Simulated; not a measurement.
# CdF2 monolayer (1T): heat capacity C_V against temperature, fitted and tested on a withheld row

System: CdF2 monolayer (1T), 1 Cd and 2 F in the cell. Cell as run: a = 3.439, b = 3.439, c = 27.600 Å, angles 90.0, 90.0, 120.0°, 3 atoms. From the study “Lattice dynamics of CdF2 monolayer (1T)”.

Method: DFT LDA, scalar-relativistic, plane waves, PAW. Settings shared by all rows: cutoff 420 eV, 12×12×1 k-mesh, 6×6×1 q-mesh, fixed occupations. Values taken over the cell's volume include its vacuum. The program's warnings: phonon interpolation lacks quadrupole term and symmetry narrowed by fft grid. Without the field, the optical modes at Γ span 258 to 325 cm⁻¹. In a sheet or slab the interpolated bending branch near Γ is rough, since the rotational sum rule isn't imposed. The starting cell was built on a prototype and not taken from a measurement. These are harmonic frequencies at zero temperature: anharmonic shifts, linewidths and thermal expansion are left out.

Harmonic thermodynamic functions per atom, from the density of states. Interpolated from a 6×6×1 q mesh.

The table, with one value held back:

```
temperature (K)  heat capacity C_V (J/mol-atom/K)
              0                              0.00
            100                             11.60
            200                             19.31
            300                             22.09
            400                             23.26
            500                             23.83
            600                                 ?
            700                             24.36
            800                             24.49
            900                             24.58
           1000                             24.65
```

**Question.** Choose a law, fit it, and give the withheld heat capacity C_V (temperature = 600 K).

**Law.** At high temperature the harmonic heat capacity approaches 3R as C_V = 3R (1 − Θ²/20T² + b/T⁴), a parabola in 1/T², with Θ the second-moment Debye temperature. Only rows above 0.85 × 3R are used. In symbols, C_V = c0 + c1 w + c2 w², w = 10⁴/T², with heat capacity C_V in J/mol-atom/K.

**Fit.** Least squares on 7 rows gives c0 = 24.9271, c1 = -28.3056 and c2 = 25.0065.

```
temperature (K)         w  computed     fit  computed − fit
            300   0.11111     22.09  22.091          -0.001
            400    0.0625     23.26  23.256           0.004
            500      0.04     23.83  23.835          -0.005
            700  0.020408     24.36  24.360           0.000
            800  0.015625     24.49  24.491          -0.001
            900  0.012346     24.58  24.581          -0.001
           1000      0.01     24.65  24.647           0.003
```

The intercept, 24.93, stands against 3R = 24.94 J/(mol K). From the linear term, Θ = √(−20 × 10⁴ c1 / c0) = 477 K.

**Prediction.** At temperature = 600 K, w = 0.027778, so the law predicts 24.160 J/mol-atom/K. The computed value is 24.16 J/mol-atom/K, within one unit of its last digit of the prediction. The row lies between fitted rows, so this is an interpolation. The miss is of the size of the rounding of the printed values.

The run (DFPT phonons, LDA, CdF2, 3 atoms, k-mesh 12×12×1, cutoff 420 eV, q-mesh 6×6×1) took 7.7 min on 8 threads of Intel Xeon Platinum 8488C (Sapphire Rapids), shared host.

[Logs are printed without paths, hosts, clocks, repeated set-up lines and the standing remarks that a program may print on its own settings, such as how far it seeks lower states.]

[Hosts, paths, dates, database ids (printed as entryN), source tags and the programs' standing remarks are cut or masked in the printed files.]
